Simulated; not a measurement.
# 4-layer 2H-VS2 (2H stacking) in a perpendicular field, part 3 of 3

What dipole does a perpendicular field induce in the 4-layer 2H-VS2 (2H stacking)? A positive field points along +c.

Plane-wave DFT, PBE-D3(BJ), built-in PAW.

So far. Step 7 (Single point, field 0.2 V/Å): The dipole is 0.212 e·Å.

## (8) Single point, field 0.3 V/Å

input.yaml

```yaml
crystal:
  lattice:
    - [3.1355656268, 0.0, 0.0]
    - [-1.5677828134, 2.715479488, 0.0]
    - [0.0, 0.0, 38.4546628709]
  atoms:
    - { symbol: S, position: [0.3333333333, 0.6666666667, 0.2340418386], spin: -0.02 }
    - { symbol: V, position: [0.0, 0.0, 0.2730497031], spin: 0.67 }
    - { symbol: S, position: [0.3333333333, 0.6666666667, 0.3114744813], spin: -0.03 }
    - { symbol: S, position: [0.0, 0.0, 0.385875636], spin: -0.02 }
    - { symbol: V, position: [0.3333333333, 0.6666666667, 0.4244641784], spin: 0.62 }
    - { symbol: S, position: [0.0, 0.0, 0.4629724206], spin: -0.03 }
    - { symbol: S, position: [0.3333333333, 0.6666666667, 0.5370275794], spin: -0.03 }
    - { symbol: V, position: [0.0, 0.0, 0.5755358216], spin: 0.62 }
    - { symbol: S, position: [0.3333333333, 0.6666666667, 0.614124364], spin: -0.02 }
    - { symbol: S, position: [0.0, 0.0, 0.6885255187], spin: -0.03 }
    - { symbol: V, position: [0.3333333333, 0.6666666667, 0.7269502969], spin: 0.67 }
    - { symbol: S, position: [0.0, 0.0, 0.7659581614], spin: -0.02 }
magnetization:
  spin_polarized: true
kpoints:
  mp_grid: { grid: [18, 18, 1] }
  band_path:
    path: [[0, 0, 0], [0.5, 0, 0], [0.33333333, 0.33333333, 0], [0, 0, 0]]
    npoints: 16
hamiltonian:
  xc: pbe
  dispersion: d3bj
scf:
  occupations: { method: fermi_dirac, width: 0.02585 }
  convergence: { dr2_threshold: 1.0e-10 }
efield:
  axis: 3
  dipole_correction: true
  ramp_position: 0.9656
  ramp_width: 0.0687
  amplitude: 0.3
output:
  dos: { projected: true, e_range: [-6, 5] }
  bader: true
  write_potential: true
  write_density: true
  volumetric_format: npy
  elf: true
```

Run with:

```
> dft run input.yaml --threads 4 --pin off --max-ram 12288MiB --backend cpu --events-out ev --progress --plain --runs-dir out
```

Numbers of over 12 decimals in the logs are rounded to 6 here.

The program printed:

```text
[...]
Crystal: 12 atoms, lattice volume = 327.425 Å³
Basis set: ecut = 420 eV, 6357 PW (Γ)
Bands: 64, of which v1, the nominal top of the filled ones, is band 50 counted from 1 (49 counted from 0)
Symmetry: 6 space group operations
k-points: 37 of 324 (time reversal used)
[...]
Starting moments: Σ|m| = 2.78 μB on 12 of 12 sites
[...]
4      V      1.4050     0.0023     0.7584
     5      S     -0.7031     0.0011     0.0148
     6      S     -0.7031     0.0011     0.0144
     7      V      1.4050     0.0023     0.7559
     8      S     -0.7033     0.0012     0.0154
     9      S     -0.7066     0.0012     0.0211
    10      V      1.4120     0.0023     0.8244
    11      S     -0.6900     0.0012     0.0264
  estimated error of the sums over rays = 8.1e-4 e
[key lines of the parts left out:]
SCF converged after 18 iterations
Magnetization: 3.2965 μB (51.6483 up, 48.3517 down)
Free energy (F): -18881.239271 eV
Fermi energy:    3.341965 eV
Dipole field:    D = 0.175458 V/Å  (p = 0.317485 e·Å, saw-weighted, corrected)
```

Elapsed: 2.6 min, on 4 threads of Arm Neoverse V1, shared host; peak memory 1.9 GiB.

The dipole is 0.317 e·Å.

## (9) Response, atoms held

This step: plane-wave DFT, PBE-D3(BJ), built-in PAW; response to a field along the normal, atoms held.

The dipoles give the slope, and the difference of two potentials shows where the field is screened.

This step gave:

```yaml
equivalent_conductor_thickness_p_eps_0ae: 22.49 Å
distance_between_the_outer_atoms: 20.45 Å
```

Dipole of the cell against applied field:

```csv
applied field (V/Å),dipole of the cell (e·Å)
-0.050,-0.0529
0.000,2.3e-6
0.050,0.0529
0.100,0.106
0.200,0.212
0.300,0.317
```

The total moment stays at 3.30 μB for applied field from -0.05 to 0.3 V/Å.

Local field over the applied field, running mean. From the potentials at -0.05 and 0.05 V/Å; running mean over 2.5 Å. Local field over applied field against z:

```csv
z (Å),local field over applied field
5,0.997
6,0.971
7,0.819
8,0.485
9,0.162
10,0.0318
11,0.00852
12,-0.00566
13,0.00130
14,0.00522
15,0.00277
16,8.2e-4
17,0.00118
18,0.00217
19,0.00340
20,0.00304
21,0.00126
22,8.0e-4
23,0.00158
24,0.00445
25,0.00342
26,-0.00238
27,0.00185
28,0.0138
29,0.0802
30,0.323
31,0.677
32,0.929
33,0.991
34,0.999
```

Electrons, planar mean, per unit field. Table of induced electron density by z:

```csv
z (Å),induced electron density (e/Å³ per V/Å)
5,1.3e-5
6,1.3e-4
7,0.00101
8,0.00370
9,8.3e-4
10,-0.00107
11,-1.1e-4
12,4.4e-5
13,-1.2e-4
14,5.6e-5
15,3.8e-5
16,-3.0e-5
17,-4.7e-6
18,1.7e-6
19,-1.7e-5
20,2.8e-5
21,1.4e-5
22,-3.9e-5
23,8.7e-6
24,-2.3e-5
25,1.1e-5
26,8.1e-5
27,2.3e-5
28,-0.00122
29,-6.8e-4
30,-0.00236
31,-0.00221
32,-3.4e-4
33,-3.8e-5
34,-3.6e-6
```

By hand: between -0.05 and 0.05 V/Å the dipole changes by 0.1058 e·Å, a slope of 1.058 e·Å²/V. A perfect conductor of thickness t has p = ε₀AEt, so t = 180.95 × 1.058 / 8.515 = 22.49 Å (e/ε₀ = 180.95 V·Å, A in Å²).

The induced dipole is that of a conductor 22.49 Å thick.

## (10) Varying the input: basis.ecutwfc = "58.8 Ry"

This step: plane-wave DFT, PBE-D3(BJ), built-in PAW.

A run with a changed input: it repeats the earlier run at 0.05 V/Å with basis.ecutwfc to 58.8 Ry.

Changes to input.yaml since step 8:

```diff
@@ -34,8 +34,6 @@
   dipole_correction: true
-  ramp_position: 0.9656
-  ramp_width: 0.0687
-  amplitude: 0.3
+  ramp_position: 0.97
+  ramp_width: 0.06
+  amplitude: 0.05
 output:
-  dos: { projected: true, e_range: [-6, 5] }
-  bader: true
   write_potential: true
@@ -43,2 +41,3 @@
   volumetric_format: npy
-  elf: true
+basis:
+  ecutwfc: "58.8 Ry"
```

The program printed:

```text
[...]
Crystal: 12 atoms, lattice volume = 327.425 Å³
Basis set: ecut = 800.014756 eV, 16875 PW (Γ)
Bands: 64, of which v1, the nominal top of the filled ones, is band 50 counted from 1 (49 counted from 0)
Symmetry: 6 space group operations
k-points: 37 of 324 (time reversal used)
[...]
Starting moments: Σ|m| = 2.78 μB on 12 of 12 sites
[...]
SCF iter   1: F=—  HF=-18877.905870 eV  |F-HF|=—  |Δ(HF+E_count)|=         —  Δρ=2.92e-2 (↑2.92e-2 ↓1.74e-2)  dr2=7.77e0  dr2_m=3.72e-1  M=0.960 μB ∫|m|=1.294 μB  β_m=0.50  ethr=3.10e-3  p=0.053 e·Å  D=2.95e-2 V/Å  ΔV_dip=-1.14 eV  dr2_dipole=6.22e-5  V_vac-E_F(+/−)=6.81/6.16 eV  ⟨swp⟩=7.6  Hψ=20720  notcnv=0
[...]
SCF iter  18: F=-18881.206779 eV  HF=-18881.206779 eV  |F-HF|=7.28e-11  |Δ(HF+E_count)|=  3.64e-12  Δρ=2.05e-8 (↑2.05e-8 ↓1.57e-8)  dr2=2.10e-11  dr2_m=7.42e-14  M=3.298 μB ∫|m|=3.899 μB  ethr=1.00e-12  p=0.053 e·Å  D=2.92e-2 V/Å  ΔV_dip=-1.12 eV  dr2_dipole=2.34e-15  V_vac-E_F(+/−)=6.29/5.64 eV  ⟨swp⟩=9.4  Hψ=15581  notcnv=0
SCF 1 converged in 18 iterations: F = -18881.206779 eV  dr2 = 2.10e-11
[...]
SCF converged after 18 iterations
Magnetization: 3.2984 μB (51.6492 up, 48.3508 down)
Absolute magnetization: 3.8997 μB (∫|ρ↑−ρ↓|, with the PAW one-centre terms)
[...]
Per-site moments (μB) at R_I (Å): [(-0.021237, 0.969801), (0.702132, 0.963926), (-0.025321, 0.963926), (-0.025352, 0.965571), (0.654781, 0.964764), (-0.026096, 0.964764), (-0.026114, 0.964764), (0.654432, 0.964764), (-0.025328, 0.965571), (-0.025683, 0.963926), (0.704858, 0.963926), (-0.021087, 0.969801)]
Free energy (F): -18881.206779 eV
[...]
Internal energy: -18881.197727 eV  (E = F + TS)
E sigma→0 (E₀):  -18881.202253 eV
Entropy (-TS):   -0.009052 eV (-0.754 meV/atom)
Fermi energy:    3.343773 eV
Dipole field:    D = 0.029241 V/Å  (p = 0.052911 e·Å, saw-weighted, corrected)
Work function:   not extracted (applied field tilts the vacuum); planar V_es + V_field profile in the machine report
[...]
--- Band table (eV; the first three rows and the last of 74) ---
  k-point 0 ↑: bands = [... 46 lower, 2.3022, 2.8316, 3.2143, 3.7301, 3.9154, 4.0150, 5.9221, 5.9221, ... 10 higher]
  k-point 1 ↑: bands = [... 46 lower, 2.4240, 2.8911, 3.2104, 3.6986, 3.8559, 3.9389, 5.8483, 5.8561, ... 10 higher]
  k-point 2 ↑: bands = [... 46 lower, 2.5273, 2.9428, 3.1853, 3.5676, 3.6648, 3.7115, 5.6505, 5.6570, ... 10 higher]
  k-point 36 ↓: bands = [... 46 lower, 1.9204, 1.9243, 4.0082, 4.0589, 4.1138, 4.1371, 5.2278, 5.2280, ... 10 higher]
```

It took 5.9 min on 4 threads; peak memory 4.4 GiB; 23 min of CPU time.

Numbers from this step:

```
energy at zero smearing : -18881.2023 eV
total moment            : 3.298 μB
dipole along the normal : 0.05291 e·Å
```

Deep bands are left out, so band numbers here count from the lowest band kept and differ from the log's. The electronic bands at the labelled points (eV, zero at the Fermi level; # counts the bands kept):

```csv
point,up #25,up #26,up #27,up #28,down #25,down #26,down #27,down #28
Γ,-0.13,0.39,0.57,0.67,0.68,1.03,1.29,1.42
halfway,-0.54,-0.49,-0.46,-0.44,0.17,0.25,0.31,0.33
M,-0.84,-0.74,-0.66,-0.60,-0.20,-0.07,0.04,0.10
halfway,-0.36,-0.30,-0.24,-0.19,0.31,0.39,0.47,0.50
K,-0.05,-0.02,0.02,0.07,0.66,0.72,0.77,0.79
halfway,-0.57,-0.55,-0.53,-0.50,0.15,0.21,0.26,0.28
Γ,-0.13,0.39,0.57,0.67,0.68,1.03,1.29,1.42
```

```csv
quantity,this run,earlier run,difference
dipole along the normal (e·Å),0.05291,0.05291,-1.1e-6
total moment (μB),3.298,3.298,6.5e-4
```

Nothing in the table moves by 0.01 in its unit (for the dipole 0.5 % and 5e-5 e·Å).

## (11) A changed input

Another changed input: it repeats the earlier run at 0.05 V/Å with scf.lower_state_search to off, scf.occupations.method from fermi_dirac to cold and scf.occupations.width from 0.02585 to 0.01.

Changes to input.yaml since step 10:

```diff
@@ -29,4 +29,5 @@
 scf:
-  occupations: { method: fermi_dirac, width: 0.02585 }
+  occupations: { method: cold, width: 0.01 }
   convergence: { dr2_threshold: 1.0e-10 }
+  lower_state_search: "off"
 efield:
@@ -41,3 +42 @@
   volumetric_format: npy
-basis:
-  ecutwfc: "58.8 Ry"
```

The program printed:

```text
[...]
Crystal: 12 atoms, lattice volume = 327.425 Å³
Basis set: ecut = 420 eV, 6357 PW (Γ)
Bands: 64, of which v1, the nominal top of the filled ones, is band 50 counted from 1 (49 counted from 0)
Symmetry: 6 space group operations
k-points: 37 of 324 (time reversal used)
[...]
Starting moments: Σ|m| = 2.78 μB on 12 of 12 sites
[...]
SCF iter   1: F=—  HF=-18883.359387 eV  |F-HF|=—  |Δ(HF+E_count)|=         —  Δρ=2.66e-2 (↑2.66e-2 ↓1.88e-2)  dr2=7.89e0  dr2_m=1.82e-1  M=1.905 μB ∫|m|=2.243 μB  β_m=0.30  ethr=3.10e-3  p=0.053 e·Å  D=2.95e-2 V/Å  ΔV_dip=-1.14 eV  dr2_dipole=6.66e-8  V_vac-E_F(+/−)=7.86/7.23 eV  ⟨swp⟩=7.6  Hψ=20656  notcnv=0
[...]
SCF iter  13: F=—  HF=-18881.183599 eV  |F-HF|=—  |Δ(HF+E_count)|=   2.47e-3  S|Δr|=    0.00e0  Δρ=7.37e-4 (↑7.37e-4 ↓2.97e-4)  dr2=7.91e-3  dr2_m=4.21e-4  M=3.247 μB ∫|m|=3.754 μB  β_m=1.20  ethr=1.55e-6  p=0.053 e·Å  D=2.93e-2 V/Å  ΔV_dip=-1.13 eV  dr2_dipole=2.93e-5  V_vac-E_F(+/−)=6.28/5.63 eV  ⟨swp⟩=2.1  Hψ=6111  notcnv=0  defer=554
[...]
spin-set hold released at iteration 13 (site moments contracting): the magnetisation degrees of freedom join the quasi-Newton model from the next iteration; the mixer history was flushed
SCF iter  14: F=—  HF=-18881.184960 eV  |F-HF|=—  |Δ(HF+E_count)|=   1.36e-3  S|Δr|=    0.00e0  Δρ=2.87e-4 (↑2.87e-4 ↓2.10e-4)  dr2=1.26e-3  dr2_m=5.32e-5  M=3.255 μB ∫|m|=3.790 μB  β_m=0.61  ethr=1.55e-6  p=0.053 e·Å  D=2.93e-2 V/Å  ΔV_dip=-1.13 eV  dr2_dipole=9.55e-6  V_vac-E_F(+/−)=6.28/5.64 eV  ⟨swp⟩=2.4  Hψ=6821  notcnv=0  defer=544
[...]
SCF iter  28: F=-18881.188521 eV  HF=-18881.188521 eV  |F-HF|=3.64e-12  |Δ(HF+E_count)|=  3.27e-11  S|Δr|=    0.00e0  Δρ=2.10e-8 (↑2.01e-8 ↓2.10e-8)  dr2=1.34e-11  dr2_m=9.84e-13  M=3.343 μB ∫|m|=3.952 μB  ethr=1.00e-12  p=0.053 e·Å  D=2.92e-2 V/Å  ΔV_dip=-1.12 eV  dr2_dipole=4.22e-14  V_vac-E_F(+/−)=6.27/5.63 eV  ⟨swp⟩=9.4  Hψ=16442  notcnv=0
SCF 1 converged in 28 iterations: F = -18881.188521 eV  dr2 = 1.34e-11
[...]
this state was not tested for a lower state beside it, because cold or Methfessel-Paxton smearing, or corrected tetrahedra, fill the levels in a way that the test cannot read (fill_not_monotonic; see scf.lower_state_search)
SCF converged after 28 iterations
Magnetization: 3.3435 μB (51.6717 up, 48.3283 down)
Absolute magnetization: 3.9523 μB (∫|ρ↑−ρ↓|, with the PAW one-centre terms)
[...]
Per-site moments (μB) at R_I (Å): [(-0.021530, 0.969801), (0.710105, 0.963926), (-0.025468, 0.963926), (-0.025621, 0.965571), (0.665277, 0.964764), (-0.026893, 0.964764), (-0.026889, 0.964764), (0.664550, 0.964764), (-0.025614, 0.965571), (-0.025881, 0.963926), (0.713095, 0.963926), (-0.021389, 0.969801)]
Free energy (F): -18881.188521 eV
[...]
Internal energy: -18881.188526 eV  (E = F + TS)
E sigma→0 (E₀):  -18881.188522 eV
Entropy (-TS):   0.000005 eV (0.000 meV/atom)
Fermi energy:    3.351998 eV
Dipole field:    D = 0.029241 V/Å  (p = 0.052911 e·Å, saw-weighted, corrected)
Work function:   not extracted (applied field tilts the vacuum); planar V_es + V_field profile in the machine report
[...]
--- Band table (eV; the first three rows and the last of 74) ---
  k-point 0 ↑: bands = [... 46 lower, 2.3014, 2.8310, 3.2116, 3.7288, 3.9133, 4.0136, 5.9229, 5.9229, ... 10 higher]
  k-point 1 ↑: bands = [... 46 lower, 2.4235, 2.8904, 3.2077, 3.6974, 3.8539, 3.9375, 5.8490, 5.8563, ... 10 higher]
  k-point 2 ↑: bands = [... 46 lower, 2.5270, 2.9420, 3.1825, 3.5665, 3.6629, 3.7102, 5.6499, 5.6563, ... 10 higher]
  k-point 36 ↓: bands = [... 46 lower, 1.9220, 1.9257, 4.0196, 4.0686, 4.1213, 4.1464, 5.2346, 5.2350, ... 10 higher]
```

Elapsed: 2.3 min, on 4 threads; peak memory 1.9 GiB; 9 min of CPU time.

This step gave:

* total moment: 3.343 μB

Deep bands are left out, so band numbers here count from the lowest band kept and differ from the log's. The electronic bands at the labelled points (eV, zero at the Fermi level; # counts the bands kept):

```csv
point,up #25,up #26,up #27,up #28,down #25,down #26,down #27,down #28
Γ,-0.14,0.38,0.56,0.66,0.68,1.03,1.28,1.41
halfway,-0.55,-0.50,-0.47,-0.45,0.17,0.25,0.31,0.33
M,-0.85,-0.76,-0.67,-0.61,-0.20,-0.07,0.04,0.10
halfway,-0.37,-0.31,-0.25,-0.20,0.31,0.39,0.47,0.50
K,-0.06,-0.03,0.01,0.06,0.67,0.72,0.77,0.79
halfway,-0.58,-0.56,-0.54,-0.51,0.15,0.21,0.26,0.28
Γ,-0.14,0.38,0.56,0.66,0.68,1.03,1.28,1.41
```

```csv
quantity,this run,earlier run,difference
dipole along the normal (e·Å),0.05291,0.05291,-9.6e-7
total moment (μB),3.343,3.298,0.046
```

What moves beyond 0.01 in its unit (for the dipole 0.5 % and 5e-5 e·Å): total moment (+0.0457 μB).

## (12) Summary of results

```json
{
 "gap without field": "none",
 "work function, upper face": "5.98 eV",
 "equivalent conductor thickness, atoms held": "22.5 Å"
}
```

**Reading.** The induced dipole equals that of a perfect conductor 22.49 Å thick, while the outer atoms lie 20.45 Å apart. There is no gap over 0.03 eV, with or without the field. For an open d or f shell that can be the fault of a semilocal functional without a Hubbard term. The magnetic order is the one reached from the typed start; other orders were not compared.

[Logs are printed without paths, hosts, clocks, repeated set-up lines and the standing remarks that a program may print on its own settings, such as how far it seeks lower states.]

[Hosts, paths, dates, database ids (printed as entryN), source tags and the programs' standing remarks are cut or masked in the printed files.]

[Maps of the electrostatic potential energy from the program leave out the sawtooth potential of an applied field or a dipole correction, so their vacuum need not be flat; planar profiles and work functions include it.]
